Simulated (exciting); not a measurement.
# Core excitons at the As K edge of NaAsF6

Wanted: the near-edge spectrum and the bound core excitons at the As K edge of NaAsF6.

Method: X-ray absorption, core-level Bethe-Salpeter equation, exchange and statically screened direct term, Tamm-Dancoff, all-electron LAPW+lo LDA, in exciting sodium.

**1. Starting point**

It takes space group R-3 (No. 148, trigonal). The conventional cell has a = 5.097 Å, b = 5.097 Å, c = 14.122 Å, α = 90.00°, β = 90.00°, γ = 120.00°. Nearest to As lie 6 F at 1.74 Å. Na has 6 F at 2.28 Å nearest. Nearest to F lie 1 As at 1.74 Å and 1 Na at 2.28 Å. Farther neighbours and most contacts between anions are not listed.

As a file:

```cif
data_structure
_symmetry_space_group_name_H-M 'R-3:H'
_symmetry_Int_Tables_number 148
_cell_length_a 5.0966
_cell_length_b 5.0966
_cell_length_c 14.1219
_cell_angle_alpha 90.000
_cell_angle_beta 90.000
_cell_angle_gamma 120.000
_cell_volume 317.68
loop_
_atom_site_label
_atom_site_type_symbol
_atom_site_symmetry_multiplicity
_atom_site_Wyckoff_symbol
_atom_site_fract_x
_atom_site_fract_y
_atom_site_fract_z
_atom_site_occupancy
As1 As 3 a 0.00000 0.00000 0.00000 1
Na1 Na 3 b 0.33333 0.66667 0.16667 1
F1 F 18 f 0.66200 0.61006 0.26193 1
```

Differences between curves are given as r.m.s. difference over r.m.s. height.

**2. The self-consistent potential**

The species files are the program's own, with muffin-tin radii set in the input.

Contents of input.xml:

```
<input>
  <title>NaAsF6</title>
  <structure speciespath="." autormt="false" epslat="1.0e-5">
    <crystal>
      <basevect>4.8156212568 2.7803002290 8.8954975174</basevect>
      <basevect>-4.8156212568 2.7803002290 8.8954975174</basevect>
      <basevect>0.0000000000 -5.5606004579 8.8954975174</basevect>
    </crystal>
    <species speciesfile="As.xml" rmt="1.853">
      <atom coord="0.0000000000 0.0000000000 0.0000000000"/>
    </species>
    <species speciesfile="Na.xml" rmt="1.948">
      <atom coord="0.5000000000 0.5000000000 0.5000000000"/>
    </species>
    <species speciesfile="F.xml" rmt="1.343">
      <atom coord="0.3481305100 0.7900122800 0.0760717400"/>
      <atom coord="0.0760717400 0.3481305100 0.7900122800"/>
      <atom coord="0.7900122800 0.0760717400 0.3481305100"/>
      <atom coord="0.6518694900 0.2099877200 0.9239282600"/>
      <atom coord="0.9239282600 0.6518694900 0.2099877200"/>
      <atom coord="0.2099877200 0.9239282600 0.6518694900"/>
    </species>
  </structure>
  <groundstate do="fromscratch" xctype="LDA_PW" ngridk="3 3 3" rgkmax="6.5" gmaxvr="14" nempty="8" swidth="0.001" maxscl="100" epsengy="1e-5"/>
</input>
```

The run is started by

```console
> OMP_NUM_THREADS=1 mpirun -n 4 exciting
```

What it wrote:

```text
EXCITING SODIUM started
********************************************************************************
* Ground-state run starting from atomic densities                              *
********************************************************************************
+ Starting initialization                                                      +
 Lattice vectors (cartesian) :
      4.8156212568      2.7803002290      8.8954975174
     -4.8156212568      2.7803002290      8.8954975174
      0.0000000000     -5.5606004579      8.8954975174
 Reciprocal lattice vectors (cartesian) :
      0.6523753605      0.3766490900      0.2354444030
     -0.6523753605      0.3766490900      0.2354444030
      0.0000000000     -0.7532981800      0.2354444030
 Unit cell volume                           :     714.6041129436
 Brillouin zone volume                      :       0.3471155692
 Species :    1 (As)
     parameters loaded from                 :    As.xml
     name                                   :    arsenic
     nuclear charge                         :     -33.00000000
     electronic charge                      :      33.00000000
     atomic mass                            :  136573.72190000
     muffin-tin radius                      :       1.85300000
     # of radial points in muffin-tin       :     350
     atomic positions (lattice) :
       1 :   0.00000000  0.00000000  0.00000000
 Species :    2 (Na)
     parameters loaded from                 :    Na.xml
     name                                   :    sodium
     nuclear charge                         :     -11.00000000
     electronic charge                      :      11.00000000
     atomic mass                            :   41907.78700000
     muffin-tin radius                      :       1.94800000
     # of radial points in muffin-tin       :     300
     atomic positions (lattice) :
       1 :   0.50000000  0.50000000  0.50000000
 Species :    3 (F)
     parameters loaded from                 :    F.xml
     name                                   :    fluorine
     nuclear charge                         :      -9.00000000
     electronic charge                      :       9.00000000
     atomic mass                            :   34631.97043000
     muffin-tin radius                      :       1.34300000
     # of radial points in muffin-tin       :     250
     atomic positions (lattice) :
       1 :   0.34813051  0.79001228  0.07607174
       2 :   0.07607174  0.34813051  0.79001228
       3 :   0.79001228  0.07607174  0.34813051
       4 :   0.65186949  0.20998772  0.92392826
       5 :   0.92392826  0.65186949  0.20998772
       6 :   0.20998772  0.92392826  0.65186949
 Total number of atoms per unit cell        :       8
 Spin treatment                             :    spin-unpolarised
 Number of Bravais lattice symmetries       :      12
 Number of crystal symmetries               :       6
 k-point grid                               :       3    3    3
 Total number of k-points                   :       6
 k-point set is reduced with crystal symmetries
 R^MT_min * |G+k|_max (rgkmax)              :       6.50000000
 Species with R^MT_min                      :       3 (F)
 Maximum |G+k| for APW functions            :       4.83991065
 Maximum |G| for potential and density      :      14.00000000
 G-vector grid sizes                        :      48    48    48
 Total number of G-vectors                  :   33207
 Maximum angular momentum used for
     APW functions                          :       8
     computing H and O matrix elements      :       8
     potential and density                  :       8
     inner part of muffin-tin               :       2
 Total nuclear charge                       :     -98.00000000
 Total electronic charge                    :      98.00000000
 Total core charge                          :      32.00000000
 Total valence charge                       :      66.00000000
 Number of empty states                     :       8
 Total number of valence states             :      42
 Maximum Hamiltonian size                   :    1440
 Maximum number of plane-waves              :    1388
 Total number of local-orbitals             :      52
 Exchange-correlation type                  :       3
     Perdew-Wang, Phys. Rev. B 45, 13244 (1992)
 Smearing scheme                            :    Gaussian
 Smearing width                             :       0.00100000
 Using multisecant Broyden potential mixing
+ Ending initialization                                                        +
********************************************************************************
* Groundstate module started                                                   *
********************************************************************************
 Output level for this task is set to normal
+ Self-consistent loop started                                                 +
 Density and potential initialised from atomic data
+ SCF iteration number :    1                                                  +
 Total energy                               :     -3013.32809152
 _______________________________________________________________
 Fermi energy                               :        -0.02105534
 Kinetic energy                             :      3070.66776592
 Coulomb energy                             :     -5929.70816278
 Exchange energy                            :      -146.53217086
 Correlation energy                         :        -7.75552380
 DOS at Fermi energy (states/Ha/cell)       :         0.00000000
 Electron charges :
     core                                   :        32.00000000
     core leakage                           :         0.00420904
     valence                                :        66.00000000
     interstitial                           :        12.73667371
     charge in muffin-tin spheres :
                  atom     1    As          :        29.40307267
                  atom     2    Na          :         9.90047350
                  atom     3     F          :         7.65996335
                  atom     4     F          :         7.65996335
                  atom     5     F          :         7.65996335
                  atom     6     F          :         7.65996335
                  atom     7     F          :         7.65996335
                  atom     8     F          :         7.65996335
     total charge in muffin-tins            :        85.26332629
     total charge                           :        98.00000000
 Estimated fundamental gap                  :         0.26840929
        valence-band maximum at    3      0.3333  0.3333  0.0000
     conduction-band minimum at    1      0.0000  0.0000  0.0000
[... further iterations ...]
| Convergence targets achieved. Performing final SCF iteration                 +
 Total energy                               :     -3016.11037475
 _______________________________________________________________
 Fermi energy                               :         0.00446756
 Kinetic energy                             :      3063.82103954
 Coulomb energy                             :     -5926.41692365
 Exchange energy                            :      -145.78888530
 Correlation energy                         :        -7.72560534
 DOS at Fermi energy (states/Ha/cell)       :         0.00000000
 Electron charges :
     core                                   :        32.00000000
     core leakage                           :         0.00402689
     valence                                :        66.00000000
     interstitial                           :        13.57816279
     charge in muffin-tin spheres :
                  atom     1    As          :        29.83012515
                  atom     2    Na          :         9.91436855
                  atom     3     F          :         7.44622392
                  atom     4     F          :         7.44622392
                  atom     5     F          :         7.44622392
                  atom     6     F          :         7.44622392
                  atom     7     F          :         7.44622392
                  atom     8     F          :         7.44622392
     total charge in muffin-tins            :        84.42183721
     total charge                           :        98.00000000
 Estimated fundamental gap                  :         0.20183077
        valence-band maximum at    3      0.3333  0.3333  0.0000
     conduction-band minimum at    1      0.0000  0.0000  0.0000
+ Self-consistent loop stopped                                                 +
 STATE.OUT is written
********************************************************************************
* Groundstate module stopped                                                   *
********************************************************************************
 Total time spent (seconds)                 :       138.30
- CAUTION! Warnings have been written in file WARNING.OUT !                    -
| EXCITING SODIUM stopped                                                      =
```

Wall time 2.3 min (4 MPI ranks of Intel Xeon at 2.70GHz, shared host).

The warnings file holds hints only, no warning.

The mesh shows a gap of 5.49 eV. Core levels (Dirac, from the valence top):

```tsv
atom	level	energy (eV)
As	2s1/2	-1477.5
As	2p1/2	-1320.8
As	2p3/2	-1284.3
As	3s1/2	-183.4
As	3p1/2	-130.8
As	3p3/2	-125.7
Na	1s1/2	-1017.4
F	1s1/2	-647.4
```

**3. A richer basis for the empty states**

Each species file gets more local orbitals, built from u and its energy derivative at 0.15 Ha and u at 0.9 Ha.

input.xml is that of step 2.

Contents of SPECIES.xml, added lines:

```
<lo l="L">  <!-- L = 0, 1, 2 -->
  <wf matchingOrder="0" trialEnergy="0.1500" searchE="false"/>
  <wf matchingOrder="1" trialEnergy="0.1500" searchE="false"/>
  <wf matchingOrder="0" trialEnergy="0.9000" searchE="false"/>
</lo>
```

The run is started by

```console
> OMP_NUM_THREADS=1 mpirun -n 4 exciting
```

What it wrote:

```text
EXCITING SODIUM started
********************************************************************************
* Ground-state run starting from atomic densities                              *
********************************************************************************
+ Starting initialization                                                      +
[... lattice and species ...]
 Spin treatment                             :    spin-unpolarised
 Number of Bravais lattice symmetries       :      12
[...]
+ Self-consistent loop stopped                                                 +
 STATE.OUT is written
********************************************************************************
* Groundstate module stopped                                                   *
********************************************************************************
 Total time spent (seconds)                 :       207.76
- CAUTION! Warnings have been written in file WARNING.OUT !                    -
| EXCITING SODIUM stopped                                                      =
[key lines of the parts left out:]
Total energy                               :     -3016.11527404
Fermi energy                               :         0.00539310
```

Elapsed: 3.5 min, on 4 MPI ranks.

Against the first ground state the total energy moves by -17 meV an atom and the gap by 0.01 eV.

[end of part 1 of 3]

[Banner, clock and machine lines of the logs are left out without a mark of their own.]

[Logs are printed without paths, hosts, clocks, repeated set-up lines and the standing remarks that a program may print on its own settings, such as how far it seeks lower states.]

[Hosts, paths, dates, database ids (printed as entryN), source tags and the programs' standing remarks are cut or masked in the printed files.]
